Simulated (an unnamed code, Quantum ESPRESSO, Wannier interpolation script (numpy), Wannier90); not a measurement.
# Berry curvature and Hall response of 1T MoClI monolayer, part 2 of 4

Aim: the intrinsic anomalous Hall and Nernst conductivities of 1T MoClI monolayer, and how far they are converged.

Quantum ESPRESSO and Wannier90; PBE with U = 1 eV on Mo, plane waves, spinors with spin–orbit coupling; Wannier interpolation.

So far. Step 4 (Self-consistent run): The run ends ferromagnetic, in the typed pattern.

**8. Wannier90**

Level of this step: PBE+U plane-wave DFT on spinors with spin-orbit coupling, PseudoDojo norm-conserving fully relativistic potentials; Wannier functions (Wannier90).

Wannier90 first disentangles the subspace, then fixes the gauge.

Contents of w.win:

```
num_wann = 28
num_bands = 94
exclude_bands = 1-8
dis_win_max = 18.09
dis_froz_max = 3.42
dis_num_iter = 200
dis_conv_tol = 1e-7
dis_mix_ratio = 0.8
num_iter = 200
conv_tol = 1e-6
conv_window = 4
num_print_cycles = 50
guiding_centres = true
spinors = true
spn_formatted = true
write_u_matrices = true
begin projections
f=-0.000000,-0.000000,0.506902:s;d
f=0.333333,0.666667,0.590646:s;p
f=0.666667,0.333333,0.402452:s;p
end projections
begin unit_cell_cart
ang
 3.81672410 0.00000000 0.00000000
 -1.90836205 3.30538003 -0.00000000
 0.00000000 -0.00000000 16.13000000
end unit_cell_cart
begin atoms_frac
Mo -0.00000000 -0.00000000 0.50690202
Cl 0.33333333 0.66666667 0.59064569
I 0.66666667 0.33333333 0.40245229
end atoms_frac
mp_grid = 4 4 1
begin kpoints
 0.0000000000 0.0000000000 0.0000000000
 0.0000000000 0.2500000000 0.0000000000
 0.0000000000 0.5000000000 0.0000000000
 ... (the rest of the uniform mesh)
end kpoints
```

On the command line:

```
OMP_NUM_THREADS=1 mpirun -n 4 wannier90.x w > wannier90.out
```

Output:

```text
[excerpt: banners, tables of k-points and intermediate centres left out]
                                    SYSTEM
                                    ------
                              Lattice Vectors (Ang)
                    a_1     3.816724   0.000000   0.000000
                    a_2    -1.908362   3.305380  -0.000000
                    a_3     0.000000  -0.000000  16.130000
                   Unit Cell Volume:     203.49162  (Ang^3)
                        Reciprocal-Space Vectors (Ang^-1)
                    b_1     1.646225   0.950448   0.000000
                    b_2    -0.000000   1.900896   0.000000
                    b_3    -0.000000   0.000000   0.389534
 *----------------------------------------------------------------------------*
 |   Site       Fractional Coordinate          Cartesian Coordinate (Ang)     |
 +----------------------------------------------------------------------------+
 | mo   1   0.00000   0.00000   0.50690   |    0.00000  -0.00000   8.17633    |
 | cl   1   0.33333   0.66667   0.59065   |   -0.00000   2.20359   9.52711    |
 | i    1   0.66667   0.33333   0.40245   |    1.90836   1.10179   6.49156    |
 *----------------------------------------------------------------------------*
                                ------------
[... cut ...]
  WF centre and spread   10  ( -0.000070, -0.003753, -7.982795 )     1.62870566
  WF centre and spread   11  (  0.000032,  0.015242, -7.975372 )     1.43168962
  WF centre and spread   12  ( -0.000006,  0.001285, -7.984502 )     1.63119321
  WF centre and spread   13  ( -0.011094,  2.208615, -6.170902 )     0.93672540
  WF centre and spread   14  ( -0.009091,  2.209106, -6.164837 )     0.90715486
  WF centre and spread   15  ( -0.382995,  2.428841, -6.796553 )     0.98932907
  WF centre and spread   16  ( -0.382859,  2.428327, -6.789627 )     0.96084284
  WF centre and spread   17  (  0.394088,  2.423724, -6.778066 )     0.98898594
  WF centre and spread   18  (  0.392710,  2.422696, -6.774536 )     0.96094092
  WF centre and spread   19  (  0.000584,  1.752928, -6.780244 )     0.98880361
  WF centre and spread   20  ( -0.000302,  1.753827, -6.774355 )     0.96059406
  WF centre and spread   21  (  2.447403,  1.413019,  6.250191 )     1.40100742
  WF centre and spread   22  (  2.447621,  1.413171,  6.263836 )     1.40310693
  WF centre and spread   23  (  1.908347,  1.101859,  7.101483 )     1.62945456
  WF centre and spread   24  (  1.908343,  1.101949,  7.125187 )     1.47665732
  WF centre and spread   25  (  1.369339,  1.413007,  6.250190 )     1.40103213
  WF centre and spread   26  (  1.369078,  1.413209,  6.263818 )     1.40265573
  WF centre and spread   27  (  1.908361,  0.479376,  6.250264 )     1.40085477
  WF centre and spread   28  (  1.908351,  0.479035,  6.263905 )     1.40189396
  Sum of centres and spreads ( 15.267685, 26.441838,-67.025513 )    39.18750168
         Spreads (Ang^2)       Omega I      =    33.801009304
        ================       Omega D      =     0.079783431
                               Omega OD     =     5.306708941
    Final Spread (Ang^2)       Omega Total  =    39.187501676
 Writing checkpoint file w.chk... done
 *---------------------------------------------------------------------------*
 |                               PLOTTING                                    |
 *---------------------------------------------------------------------------*
 *===========================================================================*
 *===========================================================================*
 All done: wannier90 exiting
```

Hardware: 4 MPI ranks of Arm Neoverse V2, shared host.

Wannier90's subspace iteration was stopped at its cap, which is common practice; the check of the interpolation is the first test of the model.

Read from the output:

- gauge-invariant spread: 33.80 Å²
- diagonal spread: 0.07978 Å²
- off-diagonal spread: 5.307 Å²
- total spread: 39.19 Å²

**9. Check of the interpolation**

Before any sum the model is held against the path.

Contents of w.win:

```
(the same file with)
geninterp = true
```

On the command line:

```
OMP_NUM_THREADS=1 postw90.x w > geninterp.out
```

Output:

```text
[excerpt: banners, tables of k-points and intermediate centres left out]
                                    SYSTEM
                                    ------
                              Lattice Vectors (Ang)
                    a_1     3.816724   0.000000   0.000000
                    a_2    -1.908362   3.305380  -0.000000
                    a_3     0.000000  -0.000000  16.130000
                   Unit Cell Volume:     203.49162  (Ang^3)
                        Reciprocal-Space Vectors (Ang^-1)
                    b_1     1.646225   0.950448   0.000000
                    b_2    -0.000000   1.900896   0.000000
                    b_3    -0.000000   0.000000   0.389534
 *----------------------------------------------------------------------------*
 |   Site       Fractional Coordinate          Cartesian Coordinate (Ang)     |
 +----------------------------------------------------------------------------+
 | mo   1   0.00000   0.00000   0.50690   |    0.00000  -0.00000   8.17633    |
 | cl   1   0.33333   0.66667   0.59065   |   -0.00000   2.20359   9.52711    |
 | i    1   0.66667   0.33333   0.40245   |    1.90836   1.10179   6.49156    |
 *----------------------------------------------------------------------------*
 *-------------------------------- POSTW90 -----------------------------------*
 |  Number of Wannier Functions               :                28             |
 |  Number of electrons per state             :                 1             |
 |  Scissor shift applied to conduction bands :             0.000             |
 |  Number of valence bands                   :       not defined             |
 |  Fermi energy (eV)                         :             0.000             |
 |  Output verbosity (1=low, 5=high)          :                 1             |
[... cut ...]
 *----------------------------------------------------------------------------*
 *----------------------------------------------------------------------------*
 *------------------------Generic Band Interpolation--------------------------*
 |  Compute Properties at given k-points      :                 T             |
 |  Calculate band gradients                  :                 F             |
 |  Write data into a single file             :                 T             |
 *----------------------------------------------------------------------------*
 *---------------------------------- K-MESH ----------------------------------*
 +----------------------------------------------------------------------------+
 |                    Distance to Nearest-Neighbour Shells                    |
 |                    ------------------------------------                    |
 |          Shell             Distance (Ang^-1)          Multiplicity         |
 |          -----             -----------------          ------------         |
 +----------------------------------------------------------------------------+
 | The b-vectors are chosen automatically                                     |
 | The following shells are used:                       1,  2                 |
 +----------------------------------------------------------------------------+
 |                        Shell   # Nearest-Neighbours                        |
 |                        -----   --------------------                        |
 |                          1               2                                 |
 |                          2               6                                 |
 +----------------------------------------------------------------------------+
 | Completeness relation is fully satisfied [Eq. (B1), PRB 56, 12847 (1997)]  |
 +----------------------------------------------------------------------------+
 |                  b_k Vectors (Ang^-1) and Weights (Ang^2)                  |
 |                  ----------------------------------------                  |
 |            No.         b_k(x)      b_k(y)      b_k(z)        w_b           |
 |            ---        --------------------------------     --------        |
 +----------------------------------------------------------------------------+
 |                           b_k Directions (Ang^-1)                          |
 |                           -----------------------                          |
 |            No.           x           y           z                         |
 |            ---        --------------------------------                     |
 +----------------------------------------------------------------------------+
 Reading restart information from file w.chk :
 written on   at 22:35:19 ... done
 *---------------------------------------------------------------------------*
 |                      Generic Band Interpolation routines                  |
 *---------------------------------------------------------------------------*
 |                                All done.                                  |
 *---------------------------------------------------------------------------*
 *===========================================================================*
 *===========================================================================*
 All done: postw90 exiting
```

Wannier model against the run's bands. Electronic bands along the path, in eV, zero at the Fermi level; # counts the bands kept:

```
  point    #11    #12    #13    #14    #15   #16   #17   #18
      Γ  -2.08  -2.04  -1.71  -0.44  -0.35  0.26  1.08  1.30
halfway  -2.24  -1.40  -1.17  -0.57   0.45  0.66  0.79  1.13
      M  -2.48  -1.26  -1.10  -0.85   0.94  1.20  1.33  1.66
halfway  -2.02  -1.28  -1.16  -0.28   0.76  0.83  1.12  1.48
      K  -1.77  -1.36  -1.18   0.34   0.58  0.61  0.76  1.43
halfway  -1.99  -1.54  -1.05  -0.16   0.22  0.73  0.94  1.09
      Γ  -2.08  -2.04  -1.71  -0.44  -0.35  0.26  1.08  1.30
```

The same for DFT:

```
point    #11    #12    #13    #14    #15   #16   #17   #18
    Γ  -2.08  -2.04  -1.71  -0.44  -0.35  0.26  1.08  1.30
    M  -2.48  -1.26  -1.10  -0.85   0.94  1.20  1.33  1.66
    K  -1.75  -1.35  -1.14   0.33   0.57  0.68  0.80  1.44
    Γ  -2.08  -2.04  -1.71  -0.44  -0.35  0.26  1.08  1.30
```

This step gave:

- miss along the path near the Fermi energy, r.m.s.: 0.0195 eV
- miss along the path near the Fermi energy, largest: 0.0908 eV

**10. Hall conductivity by postw90**

postw90 sums the same curvature point by point at zero temperature, here on a coarse mesh as a check of size and sign.

Contents of w.win:

```
(the same file with)
berry = true
berry_task = ahc
berry_kmesh = 48 48 1
berry_curv_adpt_kmesh = 3
berry_curv_adpt_kmesh_thresh = 50
fermi_energy_min = 0.2393
fermi_energy_max = 2.2393
fermi_energy_step = 0.1
```

On the command line:

```
OMP_NUM_THREADS=1 mpirun -n 4 postw90.x w > ahc.out
```

Output:

```text
[excerpt: banners, tables of k-points and intermediate centres left out]
                                    SYSTEM
                                    ------
                              Lattice Vectors (Ang)
                    a_1     3.816724   0.000000   0.000000
                    a_2    -1.908362   3.305380  -0.000000
                    a_3     0.000000  -0.000000  16.130000
                   Unit Cell Volume:     203.49162  (Ang^3)
                        Reciprocal-Space Vectors (Ang^-1)
                    b_1     1.646225   0.950448   0.000000
                    b_2    -0.000000   1.900896   0.000000
                    b_3    -0.000000   0.000000   0.389534
 *----------------------------------------------------------------------------*
 |   Site       Fractional Coordinate          Cartesian Coordinate (Ang)     |
 +----------------------------------------------------------------------------+
 | mo   1   0.00000   0.00000   0.50690   |    0.00000  -0.00000   8.17633    |
 | cl   1   0.33333   0.66667   0.59065   |   -0.00000   2.20359   9.52711    |
 | i    1   0.66667   0.33333   0.40245   |    1.90836   1.10179   6.49156    |
 *----------------------------------------------------------------------------*
 *-------------------------------- POSTW90 -----------------------------------*
 |  Number of Wannier Functions               :                28             |
 |  Number of electrons per state             :                 1             |
 |  Scissor shift applied to conduction bands :             0.000             |
 |  Number of valence bands                   :       not defined             |
 |  Fermi energy     :      21 steps from    0.239 to    2.239 eV             |
 |  Output verbosity (1=low, 5=high)          :                 1             |
[... cut ...]
 ==========    -0.7003    -1.0724   -80.4064
 Fermi energy (ev):    1.2393
  Points triggering refinement:    8( 0.35%)
 AHC (S/cm)       x          y          z
 ==========    -0.6305    -0.2602   -66.6485
 Fermi energy (ev):    1.3393
  Points triggering refinement:    1( 0.04%)
 AHC (S/cm)       x          y          z
 ==========    -0.3751     0.0066   -62.7869
 Fermi energy (ev):    1.4393
  Points triggering refinement:    0( 0.00%)
 AHC (S/cm)       x          y          z
 ==========    -0.7960    -0.9167   -78.0203
 Fermi energy (ev):    1.5393
  Points triggering refinement:    0( 0.00%)
 AHC (S/cm)       x          y          z
 ==========    -1.0898    -1.4782  -109.5899
 Fermi energy (ev):    1.6393
  Points triggering refinement:    5( 0.22%)
 AHC (S/cm)       x          y          z
 ==========    -0.7141    -0.1726  -145.0506
 Fermi energy (ev):    1.7393
  Points triggering refinement:    5( 0.22%)
 AHC (S/cm)       x          y          z
 ==========    -0.4435    -0.1042  -168.9962
 Fermi energy (ev):    1.8393
  Points triggering refinement:   29( 1.26%)
 AHC (S/cm)       x          y          z
 ==========     1.2382    -0.0738  -284.2101
 Fermi energy (ev):    1.9393
  Points triggering refinement:   16( 0.69%)
 AHC (S/cm)       x          y          z
 ==========    -0.2709    -1.8733  -107.5108
 Fermi energy (ev):    2.0393
  Points triggering refinement:   49( 2.13%)
 AHC (S/cm)       x          y          z
 ==========     1.2014     1.6618   -54.5736
 Fermi energy (ev):    2.1393
  Points triggering refinement:   44( 1.91%)
 AHC (S/cm)       x          y          z
 ==========    -1.4665    -7.1265  -168.9632
 Fermi energy (ev):    2.2393
  Points triggering refinement:   18( 0.78%)
 AHC (S/cm)       x          y          z
 ==========     0.9912    -1.3344  -335.6698
 *===========================================================================*
 *===========================================================================*
 All done: postw90 exiting
```

T = 0 K, mesh [48, 48, 1]. The anomalous Hall conductivity, xy by shift of the Fermi energy, zero at the Fermi energy typed for the model:

```
shift of the Fermi energy (eV)  anomalous Hall conductivity, xy (e²/h)
                        -1.000                                       0
                        -0.900                                       0
                        -0.800                                  -0.002
                        -0.700                                  -0.006
                        -0.600                                   -0.01
                        -0.500                                  -0.011
                        -0.400                                  -0.149
                        -0.300                                  -0.298
                        -0.200                                  -0.138
                        -0.100                                  -0.335
                         0.000                                  -0.277
                         0.100                                  -0.261
                         0.200                                  -0.325
                         0.300                                  -0.456
                         0.400                                  -0.604
                         0.500                                  -0.704
                         0.600                                   -1.18
                         0.700                                  -0.448
                         0.800                                  -0.227
                         0.900                                  -0.704
                         1.000                                   -1.40
```

The scan is centred on the Fermi energy typed for the model. At zero temperature and on this coarse mesh it is a rough check: at zero shift it gives -0.277 against -0.322 from the script's dense sum.

[end of part 2 of 4]

[Logs and program files are shortened in this print: banners, set-up blocks, solver, clock and traceback lines can be left out without a mark of their own.]

[Logs are printed without paths, hosts, clocks, repeated set-up lines and the standing remarks that a program may print on its own settings, such as how far it seeks lower states.]

[Hosts, paths, dates, database ids (printed as entryN), source tags and the programs' standing remarks are cut or masked in the printed files.]

[Where a cell is said to come from a database of computed structures, the database is the Materials Project.]

[Lattice constants of own cells that a recipe calls measured were typed without a cited source.]

[This study's Quantum ESPRESSO runs used version 7.5.]
